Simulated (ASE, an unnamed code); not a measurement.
## Electronic structure of random wurtzite alloy of AlN and GaN (72 atoms)

What does DFT give for random wurtzite alloy of AlN and GaN (72 atoms) as built?

Main program and level: unnamed code; Kohn-Sham DFT, PBEsol, PAW (set soft_2), plane waves.

## Step 1: The starting structure

The cell holds 72 atoms: 27 Al, 36 N and 9 Ga. Cell: a = 9.394 Å, b = 9.394 Å, c = 10.066 Å, α = 90.0°, β = 90.0°, γ = 120.0°. It derives from AlN (wurtzite) and GaN, repeated 3×3×2. Wurtzite AlN, 3 x 3 x 2 conventional cells, 9 of 36 Al sites given to Ga at random (x = 0.250), lattice by Vegard's rule (a = 3.131 Å, c = 5.033 Å); not relaxed, displaced by a Gaussian of 0.02 Å.

As a file:

```xyz
72
Lattice="9.3939 0.0000 0.0000 -4.6970 8.1354 0.0000 0.0000 0.0000 10.0656" Properties=species:S:1:pos:R:3 pbc="T T T"
Al    0.0067    0.0172    0.0108
N    -0.0149    1.8314    0.6042
Al   -0.0002    1.8074    2.4973
N     9.3558    0.0129    3.1050
Ga    0.0060    0.0132    5.0238
N    -0.0258    1.8261    5.6372
Al   -0.0129    1.8221    7.5211
N     0.0060    0.0386    8.1398
Al    7.8076    2.7367    0.0045
N    -1.6100    4.4928    0.6023
Al   -1.5839    4.5121    2.5012
N     7.8112    2.7218    3.1243
Ga   -1.5700    2.7480    4.9968
N    -1.5699    4.5133    5.6446
Al   -1.5901    4.4915    7.5484
N     7.8161    2.7252    8.1423
Al    6.2354    5.4097   10.0386
N    -3.1278    7.2208    0.5830
Al   -3.1504    7.2349    2.5551
N     6.2421    5.4065    3.1100
Al    6.2188    5.4010    5.0590
N    -3.1269    7.2297    5.6554
Al   -3.1050    7.2414    7.5398
N    -3.1323    5.4535    8.1203
Al    3.1630    0.0086    0.0056
N     3.1544    1.8120    0.5943
Al    3.1296    1.8475    2.4979
N    -1.5853    8.1257    3.1352
Al   -1.5534    8.1195    5.0537
N     3.1487    1.7843    5.6139
Al    3.1403    1.8061    7.5394
N     3.1163    0.0002    8.1703
Al    1.6013    2.7057   10.0595
N     1.5648    4.5418    0.6143
Al    1.5764    4.4932    2.5070
N     1.5594    2.7404    3.1467
Ga    1.5846    2.7304    5.0547
N     1.5849    4.5739    5.6296
Al    1.6055    4.5525    7.5683
N     1.5763    2.7312    8.1187
Al   -0.0345    5.4215   10.0540
N    -0.0010    7.2309    0.6502
Al   -0.0135    7.2091    2.5171
N    -0.0142    5.4224    3.1115
Al   -0.0045    5.4146    5.0355
N    -0.0304    7.2260    5.6487
Ga    0.0065    7.2539    7.5371
N     0.0200    5.4484    8.1417
Ga    6.2817    0.0281    0.0182
N     6.2763    1.8319    0.5681
Ga    6.2766    1.8095    2.4995
N     1.5900    8.1201    3.1355
Al    6.2560    0.0311    5.0595
N     6.2219    1.8374    5.6595
Al    6.3145    1.7943    7.5849
N     6.2635    0.0287    8.1515
Al    4.6895    2.7093   10.0478
N     4.6871    4.5209    0.6240
Al    4.6792    4.5027    2.5076
N     4.7101    2.7058    3.1037
Al    4.6849    2.7061    5.0005
N     4.7008    4.5412    5.6416
Al    4.6791    4.5141    7.5377
N     4.6874    2.6972    8.1644
Ga    3.1214    5.4221    0.0161
N     3.1342    7.2908    0.5980
Ga    3.1290    7.2115    2.5105
N     3.1502    5.4152    3.1145
Al    3.1594    5.3764    5.0619
N     3.1567    7.2249    5.5951
Ga    3.1221    7.2377    7.5364
N     3.1127    5.4155    8.1500
```

Before any run, some limits are plain. The host structure and its lattice constant were typed by rule, without a check against the phase diagram. The Brillouin zone is sampled at Γ only, in a cell whose shortest periodic width is 8 Å.

## Step 2: Plane-wave single point

The electrons are solved once, with the atoms held.

Contents of input.yaml:

```yaml
crystal:
  lattice:
    - [9.3939, 0.0, 0.0]
    - [-4.69695, 8.13536, 0.0]
    - [0.0, 0.0, 10.0656]
  atoms:
    - { symbol: Al, position: [0.00177, 0.00212, 0.00107] }
    - { symbol: "N", position: [0.11097, 0.22512, 0.06003] }
    - { symbol: Al, position: [0.11106, 0.22216, 0.2481] }
    - { symbol: "N", position: [0.99674, 0.00159, 0.30848] }
    [... 62 atom lines left out ...]
    - { symbol: Ga, position: [0.77631, 0.88644, 0.24941] }
    - { symbol: "N", position: [0.66816, 0.66564, 0.30942] }
    - { symbol: Al, position: [0.66676, 0.66087, 0.50289] }
    - { symbol: "N", position: [0.78008, 0.88808, 0.55586] }
    - { symbol: Ga, position: [0.77718, 0.88966, 0.74873] }
    - { symbol: "N", position: [0.66419, 0.66568, 0.80969] }
kpoints:
  mp_grid: { grid: [1, 1, 1] }
hamiltonian:
  xc: pbesol
scf:
  occupations: { method: fermi_dirac, width: 0.05 }
output:
  forces: true
  stress: true
  populations: true
  dos:
    method: { smearing: { sigma: 0.08 } }
    de: 0.1
    projected: { site_lists: { Al: [Al], Ga: [Ga], "N": ["N"] } }
  eigenvalues: true
  write_density: true
  write_potential: true
  volumetric_format: npy
```

Launch:

```console
dft run input.yaml --threads 8 --pin off --max-ram 15872MiB --backend cpu --events-out ev --progress --plain --runs-dir out
```

Numbers of over 12 decimals in the logs are rounded to 6 here.

Log:

```text
Engine: dft, aarch64-unknown-linux-gnu
Pseudopotentials: kind: paw
Pseudopotential: Al, paw, valence charge 3, recommended cutoff 420 eV (normal), Al.paw
Pseudopotential: N, paw, valence charge 5, recommended cutoff 420 eV (normal), N.paw
Pseudopotential: Ga, paw, valence charge 13, recommended cutoff 420 eV (normal), Ga.paw
[... 3 lines on functional and potentials left out ...]
Crystal: 72 atoms, lattice volume = 769.241 Å³
Basis set: ecut = 420 eV, 14937 PW (Γ), exchange–correlation on 128×128×144 points (8 copies of the dense FFT grid, shifted against one another)
Bands: 261, of which v1, the nominal top of the filled ones, is band 189 counted from 1 (188 counted from 0)
Symmetry: 1 space group operations
Space group: P1 (ITA 1), of the structure as read, at distance tolerance 9.2e-5 Å
k-points: 1
[... 10 lines on functional and potentials left out ...]
Initial density: superposition of atomic densities (neutral atoms: chi_scale 0, normalization atom), corrected by the library's trained network
Initial wavefunctions: pseudopotential atomic-orbital guess
Functional: x = pbesol(κ = 0.804, μ = 0.123457), c = pbesol(β = 0.046)
SCF iter   1: F=—  HF=-61561.167039 eV  |F-HF|=—  |Δ(HF+E_count)|=         —  Δρ=7.53e-3  dr2=4.05e-1  ethr=1.77e-3  ⟨swp⟩=6.0  Hψ=1053  notcnv=0  defer=53
preconditioner: auto → Resta (q_TF=auto, 2.424 Å⁻¹)  ε∞=4.2  [insulator: Δε(μ)=3.365 eV  Ē_g=14.537 eV  σ=0.050 eV  W_gap=1.00  n_scr=198 (ndim 8)  ℏωp=26.0 eV  f_vac=0.000  D(μ)=0.00/eV (n_scr^D=0)  ε∞_Penn≈4.2]
SCF iter   2: F=—  HF=-61561.048803 eV  |F-HF|=—  |Δ(HF+E_count)|=   1.18e-1  Δρ=1.70e-3  dr2=2.11e-2  ethr=1.07e-4  ⟨swp⟩=2.0  Hψ=372  notcnv=0  defer=67
SCF iter   3: F=—  HF=-61561.045543 eV  |F-HF|=—  |Δ(HF+E_count)|=   3.26e-3  Δρ=7.49e-4  dr2=4.44e-3  ethr=5.58e-6  ⟨swp⟩=2.0  Hψ=258  notcnv=0  defer=67
SCF iter   4: F=—  HF=-61561.044892 eV  |F-HF|=—  |Δ(HF+E_count)|=   6.51e-4  Δρ=2.26e-4  dr2=2.96e-4  ethr=1.18e-6  ⟨swp⟩=2.0  Hψ=348  notcnv=0  defer=67
SCF iter   5: F=—  HF=-61561.044789 eV  |F-HF|=—  |Δ(HF+E_count)|=   1.03e-4  Δρ=7.57e-5  dr2=4.42e-5  ethr=7.84e-8  ⟨swp⟩=2.0  Hψ=382  notcnv=0  defer=67
SCF iter   6: F=—  HF=-61561.043791 eV  |F-HF|=—  |Δ(HF+E_count)|=   9.98e-4  Δρ=2.36e-5  dr2=4.59e-6  ethr=1.17e-8  ⟨swp⟩=3.0  Hψ=447  notcnv=0  defer=68
SCF iter   7: F=—  HF=-61561.043790 eV  |F-HF|=—  |Δ(HF+E_count)|=   6.88e-7  Δρ=6.81e-6  dr2=2.96e-7  ethr=1.21e-9  ⟨swp⟩=2.0  Hψ=381  notcnv=0  defer=68
SCF iter   8: F=-61561.043790 eV  HF=-61561.043790 eV  |F-HF|=3.01e-9  |Δ(HF+E_count)|=   2.27e-8  Δρ=1.96e-6  dr2=2.54e-8  ethr=2.65e-11  ⟨swp⟩=21.0  Hψ=2256  notcnv=0
SCF 1 converged in 8 iterations: F = -61561.043790 eV  dr2 = 2.54e-8
  greatest PAW one-centre occupation: 0.996 electrons in one spin orbital (limit 2), on the Ga atom at site 12 (counted from 0), in its partial waves of l = 2
SCF converged after 8 iterations
Free energy (F): -61561.043790 eV
Harris-Foulkes:  -61561.043790 eV  (|F-HF|=3.01e-9)
Internal energy: -61561.043790 eV  (E = F + TS)
E sigma→0 (E₀):  -61561.043790 eV
Fermi energy:    9.555124 eV
--- Per-component energies (eV) ---
  E_band       = 235.124972
  E_kinetic    = 6524.009062
  E_local      = -30611.055059  (includes V_loc(G=0)·N_el)
  E_nonlocal   = 5779.260063
  E_hartree    = 13608.810698
  E_xc         = -3868.977349
  E_vxc        = -4108.295678  (∫ρ·V_xc dr)
  E_paw        = -34285.286470  (= ΣΔE_a)
  E_vpaw       = -4566.412265  (= ΣTr[D̂ρ^β])
  E_aug_tail   = 0.002488  (compensation charges beyond the density's cutoff)
  E_ewald      = -18717.102334
  E_core_change = 9.295112  (= ΣΔE_core)
  E_smearing   = -0.000000  (= −TS)
  E_closure    = 0.000000  (closes the sum)
  Σ components = -61561.043790   (vs F -61561.043790, Δ=0.00e0)
--- Forces (eV/Å), atoms counted from 1 ---
  atom   1  Al     0.22834070     0.01022850    -0.33423492
  atom   2  N      0.45708464     0.10740774    -0.23756400
  atom   3  Al    -0.16428060     0.20923269     0.47251252
  atom   4  N      1.38332624     0.49996729    -0.51898960
  atom   5  Ga     0.06872892    -0.00731382     0.04038705
  atom   6  N      0.44540982     0.13132952     0.49884319
  atom   7  Al     0.26864726     0.09479006     0.49715210
  atom   8  N      0.51977679    -0.07030541     0.37575004
  atom   9  Al     0.53885940    -0.41557008    -0.27333599
  atom  10  N      0.37836450     0.62402787    -0.33098499
  atom  11  Al    -0.02559192     0.34654716     0.40862414
  atom  12  N      1.10260708     0.31250636    -1.26291342
  atom  13  Ga    -0.40939588    -0.64390366     0.64851447
  atom  14  N     -0.10066677     1.16408289     0.18861409
[...]
atom  71  Ga     0.53144871     0.10504039    -0.15457048
  atom  72  N      0.81493644    -0.25809673    -0.35408302
  max |Σ_I F_I| component: 3.46e-5 eV/Å
--- Stress (GPa, compression-positive) ---
        1.132082       0.124920       0.199937
        0.124919       1.118932      -0.235544
        0.199935      -0.235547      -0.065916
  P = ⅓ Tr σ = 0.7284 GPa (7.284 kbar)
--- Band table (eV) ---
  k-point 0: bands = ["-7.6563", "-7.0039", "-6.9715", "-6.8370", [... 245 levels ...], "17.2183", "17.2649", "17.3040", "17.4386", "17.4582", "17.4926", "17.5792", "17.6239", "17.6839", "17.7282", "17.9399", "18.2127"]
--- Löwdin populations: 72 sites ---
  site symbol       q [e]
     0     Al      1.9112
     1      N      6.0105
     2     Al      1.8986
[...]
71      N      5.8922
  spilling = 0.005622 (of n_electrons = 378.000000)
```

It took 4.3 s on 8 threads of Arm Neoverse V2, shared host; peak memory 0.99 GiB.

The run gave:

* free energy: -61561.0438 eV
* free energy per atom: -855.0145 eV/atom
* SCF cycles: 8
* pressure: 0.7284 GPa
* r.m.s. force component: 0.5053 eV/Å
* longest force: 1.705 eV/Å
* Fermi energy: 9.555 eV
* gap (highest filled to lowest empty level): 3.414 eV
* spilling of the projection: 0.005622

Length of the force by element:

```tsv
element	coordination	atoms	mean length of the force (eV/Å)	spread	least	most
Al	all	27	0.741	0.338	0.166	1.59
Ga	all	9	0.531	0.273	0.0801	1.00
N	all	36	0.884	0.406	0.278	1.71
```

Löwdin charges by element (they lack the spilled electrons, 0.030 e an atom on average):

```tsv
element	coordination	atoms	mean charge (e)	spread	least	most
Al	all	27	1.09	0.0073	1.08	1.10
Ga	all	9	0.749	0.0058	0.742	0.759
N	all	36	-0.948	0.0605	-1.03	-0.815
```

Charge against the make-up of the first shell:

```tsv
Ga neighbours of N	atoms	mean charge (e)
0	12	-1.01
1	15	-0.948
2	6	-0.881
3	3	-0.817
```

States in the cell by windows of 1 eV, zero at the Fermi level; the larger projections on atomic orbitals stand beside the total:

```tsv
from (eV)	to (eV)	total	N p	Al p	Al s	Ga p	N s
-10	-9	0.0	0.0	0.0	0.0	0.0	0.0
-9	-8	2.0	1.1	0.3	0.1	0.1	0.0
-8	-7	14.2	8.3	0.8	0.7	0.3	0.8
-7	-6	47.6	29.7	6.6	5.7	2.4	2.0
-6	-5	30.1	20.1	3.3	2.7	1.1	1.9
-5	-4	12.1	9.2	1.6	0.3	0.7	0.0
-4	-3	59.1	48.4	6.5	0.5	2.4	0.4
-3	-2	44.8	39.8	2.6	0.2	1.2	0.0
-2	-1	6.0	5.7	0.0	0.0	0.1	0.0
-1	1	0.0	0.0	0.0	0.0	0.0	0.0
1	2	2.0	0.0	0.0	0.7	0.0	1.0
2	3	1.4	0.1	0.7	0.0	0.2	0.0
3	4	34.4	3.0	13.8	1.4	3.9	6.7
4	5	22.3	2.3	8.1	1.9	2.2	3.8
```

The curve was stored every 0.10 eV, coarse against its broadening of 0.08 eV, so these counts are rough.

Between -18 and -10 eV lie 162 more states.

The levels nearest the highest filled one (over half full), pooled over k-points and spins:

```tsv
level less the highest filled one (eV)	occupation
-0.498	2
-0.480	2
-0.437	2
-0.122	2
-0.0906	2
0	2
3.41	0
4.74	0
4.82	0
5.16	0
5.25	0
5.28	0
```

Valence density in the ac plane at fractional y = 0.000, with atoms of Al and N and Ga within 0.2 Å of it. It is the smooth field of the valence electrons, not physical close to the nuclei.

Ten steps, logarithmic in the rise over the least value, from '_' (0 e/Å³) to '@' (35 e/Å³), each cell a mean:
```
______________________________..++%%**::..__________
....__________......__________..::--::..__________..
::::..______..::----..________..::--::..________..::
==--::______..--====--..______::======::..____..::==
++==::..____::==++++--........::==++==--........--==
==--::..____..--==--::........::--==--::........::--
......________......................................
____________________________________________________
____________________________________________________
............__________........__________........__..
++--..........________..........________........::==
@@**::........________........__________........--%%
%%++::________________________________________..--##
--::..________......____________......__________..::
::::..______..::::::..________..::--::..________..::
==--..______..--====--..______::======::..____..--==
++==::..__..::==++++--..____..::==++==--........--++
==--..______..--==--::..____..::--==--::........::==
....__________........__________....................
____________________________________________________
____________________________________________________
______......__________..........................____
____..........________..........--++==::..::......__
______........________........::##@@%%--........____
```
Columns run along a (9.4 Å), rows up along c (10.1 Å). Atoms in or near the plane, at fractional coordinates: Al at (0.00, 0.00), N at (0.00, 0.31), Ga at (0.00, 0.50), N at (0.00, 0.81), Al at (0.34, 0.00), N at (0.33, 0.31), Al at (0.33, 0.50), N at (0.33, 0.81), Ga at (0.67, 0.00), N at (0.67, 0.31), Al at (0.67, 0.50), N at (0.67, 0.81).

Electrostatic potential energy in the ac plane at fractional y = 0.000, with atoms of Al and N and Ga within 0.2 Å of it. With pseudopotentials it is smooth inside the atoms' cores, unlike the true potential.

Ten even steps from '0' (-42 eV) to '9' (11 eV), each cell a mean:
```
86799976776799965556899867
67899997667999986668999987
78999998779999998789999998
14999995116999983128999972
02898883005988881006988960
36887887448877885358877884
99987899999987899999878899
99999999999999999999999999
99999999999999999999999999
78999998778999998778999998
55799986666899976667999865
55699976886799867876899855
55699976776899976776899865
66899997777999987678999976
78999998779999998789999998
15999995116999994027999972
03888883005988982006988950
36887897348987896358877884
99987899999988899999988999
99999999999999999999999999
99999999999999999999999999
78999998778999998778999987
66799986666899975556899876
87799976886799965555899868
```
Columns run along a (9.4 Å; values clipped at the 3rd and 97th percentile), rows up along c (10.1 Å). Atoms in or near the plane, at fractional coordinates: Al at (0.00, 0.00), N at (0.00, 0.31), Ga at (0.00, 0.50), N at (0.00, 0.81), Al at (0.34, 0.00), N at (0.33, 0.31), Al at (0.33, 0.50), N at (0.33, 0.81), Ga at (0.67, 0.00), N at (0.67, 0.31), Al at (0.67, 0.50), N at (0.67, 0.81).

Mean Löwdin charges: Al +1.09, Ga +0.75, N -0.95 e (they miss 0.56 % of the electrons, so they add up to more than the cell's charge). The charge on N changes by +0.066 e for each Ga neighbour that takes the place of another kind, on average. The largest share in the top eV of filled states is N p (91 % of the projected weight), and in the lowest eV of empty states N s (49 % of the projected weight).

## Step 3: Structure statistics

These statistics describe the geometry on which the runs were made.

Density 4.02 g/cm³, 10.68 Å³ an atom.

Pair distribution functions g(r), in bins of 0.2 Å:

```tsv
r (Å)	total	N-N	N-Al	N-Ga	Al-Al	Al-Ga	Ga-Ga
1.80	1.75	0.00	3.69	2.96	0.00	0.00	0.00
2.00	2.92	0.00	5.70	6.35	0.00	0.00	0.00
2.20	0.00	0.00	0.00	0.00	0.00	0.00	0.00
2.40	0.00	0.00	0.00	0.00	0.00	0.00	0.00
2.60	0.00	0.00	0.00	0.00	0.00	0.00	0.00
2.80	0.00	0.00	0.00	0.00	0.00	0.00	0.00
3.00	1.92	3.75	0.17	0.30	3.74	3.19	3.19
3.20	3.78	6.75	0.70	0.57	6.88	6.95	8.45
3.40	0.00	0.00	0.00	0.00	0.00	0.00	0.00
3.60	2.35	0.00	4.57	5.10	0.00	0.00	0.00
3.80	0.49	0.00	1.11	0.61	0.00	0.00	0.00
4.00	0.00	0.00	0.00	0.00	0.00	0.00	0.00
4.20	0.00	0.00	0.00	0.00	0.00	0.00	0.00
4.40	2.62	2.63	2.61	2.61	2.51	2.99	1.55
4.60	0.00	0.00	0.00	0.00	0.00	0.00	0.00
4.80	1.65	0.00	3.29	3.27	0.00	0.00	0.00
5.00	0.35	0.67	0.01	0.04	0.66	0.70	0.60
5.20	0.00	0.00	0.00	0.00	0.00	0.00	0.00
5.40	2.60	5.21	0.00	0.00	5.05	5.72	3.62
5.60	0.15	0.02	0.30	0.21	0.00	0.04	0.00
5.80	1.34	0.49	2.19	2.22	0.56	0.36	0.44
6.00	1.50	2.41	0.56	0.62	2.36	2.50	2.58
6.20	1.20	1.19	1.22	1.23	1.12	1.22	1.16
6.40	0.34	0.11	0.57	0.48	0.17	0.13	0.00
6.60	1.70	0.00	3.36	3.47	0.00	0.00	0.00
6.80	0.15	0.00	0.30	0.29	0.00	0.00	0.00
7.00	1.65	2.08	1.22	1.20	2.00	2.37	1.24
7.20	0.23	0.00	0.45	0.47	0.00	0.00	0.00
```

Bonds by pair of elements; cutoffs follow the first minimum of g(r), held within bounds set by covalent radii, and pairs that aren't listed don't count as bonded:

```tsv
pair A-B	cutoff (Å)	bonds	mean length (Å)	spread (Å)	shortest (Å)	B about A	A about B
N-Al	2.33	108	1.91	0.027	1.83	3	4
N-Ga	2.33	36	1.91	0.022	1.87	1	4
```

How many atoms have how many bonded neighbours:

```tsv
element	mean	4
Al	4	27
Ga	4	9
N	4	36
```

Bond angles (no mean is given where the spread exceeds 20°):

```tsv
angle	count	mean (°)	spread (°)
N-Al-N	162	110	1.7
Al-N-Al	123	110	1.6
Al-N-Ga	78	110	1.5
N-Ga-N	54	110	1.4
Ga-N-Ga	15	109	1.6
```

Rings of the network by King's shortest-path rule, up to 12 atoms, one path for each pair of neighbours; H, halogens, alkali and alkaline-earth atoms are left out, and the last column divides by all other atoms, bonded or not:

```tsv
ring size (atoms)	rings	per network atom
6	142	1.97
```

First main peaks of g(r), for some of the pairs, lie near 3.12 Å (N-N), 1.91 Å (N-Al), 1.91 Å (N-Ga), 3.12 Å (Al-Al), 3.11 Å (Al-Ga) and 3.12 Å (Ga-Ga). With the cutoffs above, all Al atoms have 4, all Ga atoms have 4 and all N atoms have 4 bonded neighbours. The N-Al-N angle averages 110° with a spread of 1.7°. All rings counted have 6 atoms.

Local excerpt of 8 atoms (numbers count through the whole input) about N66, whose charge lies farthest from its element's mean; x, y, z are measured from there.

```tsv
atom	x	y	z	distance (Å)	bonds	Löwdin charge (e)	Fx	Fy	Fz (eV/Å)
N66	0.00	0.00	0.00	0.00	4	-0.81	0.89	-0.64	-0.36
Ga49	-1.55	0.87	-0.58	1.87	4	0.76	-0.63	-0.46	-0.24
Al1	1.57	0.86	-0.59	1.88	4	1.09	0.23	0.01	-0.33
Ga67	-0.01	-0.08	1.91	1.91	4	0.76	-0.14	0.06	0.12
Ga65	-0.01	-1.87	-0.58	1.96	4	0.75	0.17	0.67	-0.12
N4	1.52	0.86	2.51	3.06	4	-0.88	1.38	0.50	-0.52
N52	-1.54	0.83	2.54	3.08	4	-0.87	-1.38	-0.01	0.44
N56	-1.57	0.87	-2.51	3.09	4	-0.82	0.11	0.22	-0.13
```

The column of bonds counts only the pairs N-Al within 2.33 Å, N-Ga within 2.33 Å; other neighbours, such as metal atoms beside each other in a compound, aren't counted, and periodic images can show an atom twice.

## Step 4: What came out

| Item | Value |
| --- | --- |
| free energy per atom | -855.0145 eV/atom |
| density | 4.016 g/cm³ |
| pressure | 0.7284 GPa |
| r.m.s. force component | 0.5053 eV/Å |
| gap (highest filled to lowest empty level) | 3.414 eV |
| wall time of the 1 DFT run | 4.3 s |

What this shows: Filled and empty levels are parted by 3.41 eV at Γ alone; the mesh holds the band edges only if they fold onto it, so the gap at this level can be narrower or closed, while semilocal functionals tend to narrow gaps against experiment. With the cutoffs above, all Al atoms have 4, all Ga atoms have 4 and all N atoms have 4 bonded neighbours.

What to keep in mind: The geometry was built by rule, was displaced at random and isn't relaxed at this level: its force components are 0.51 eV/Å r.m.s.

[Logs are printed without paths, hosts, clocks, repeated set-up lines and the standing remarks that a program may print on its own settings, such as how far it seeks lower states.]

[Hosts, paths, dates, database ids (printed as entryN), source tags and the programs' standing remarks are cut or masked in the printed files.]
